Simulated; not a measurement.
# A thicker film of CaS (001) from two thinner ones

In a field along its normal an insulating film takes a dipole p. Written as a length, p/(ε₀AE), it should grow by 1 − 1/ε for each ångström added.

**Method.** Plane waves with PAW datasets (the program's set soft_2), PBEsol; rocksalt films relaxed at a bulk in-plane lattice constant near the measured one, then held in weak fields of both signs with a dipole correction (A is the cell's area, E the outer field).

```
    run  distance between the outer atoms (Å)  p/(ε₀AE) (Å)
3 units                                 5.656         7.353
5 units                                11.278        11.880
8 units                                19.700             ?
```

**Question.** What value belongs in the row marked “?”, and how far can the other rows tell?

Two rows fix a line: slope = (11.880 − 7.353) / (11.278 − 5.656) = 0.8052, intercept 2.7989. That slope means ε = 1/(1 − 0.8052) = 5.13. At 19.700 it gives 0.8052 × 19.700 + 2.7989 = 18.661 Å, beyond the rows fitted. Rounding of the rows alone allows about ±0.004 Å there; two rows can't show whether the line holds.

The run itself gives 18.680 Å: a miss of +0.019 Å, or 0.1 % of the value. The length is met to within 1 %, though ε is more sensitive than the length: the two thickest films give ε = 5.19.

**Limits.** This is the electronic response alone. A unit is one step of the cut along the normal (a plane, a pair of planes or a cell), and the layers relax along it, away from their bulk spacing where the functional's lattice constant differs from the one held.

Measured cost of this study's runs, whether or not they are used above (PBEsol, CaS, k-mesh 8×8×1, cutoff 420 eV), all on 4 threads of Arm Neoverse V1, shared host:

| run | atoms | runs | wall time |
| --- | --- | --- | --- |
| relaxation of atoms | 6 | 3 | 14 to 18 s each |
| SCF | 6 | 3 | 5.8 to 6.8 s each |
| relaxation of atoms | 10 | 3 | 33 to 35 s each |
| SCF | 10 | 3 | 14 to 15 s each |
| relaxation of atoms | 16 | 3 | 81 to 83 s each |
| SCF and DOS | 16 | 1 | 34 s |
| SCF | 16 | 2 | 37 to 38 s each |

[Logs are printed without paths, hosts, clocks, repeated set-up lines and the standing remarks that a program may print on its own settings, such as how far it seeks lower states.]
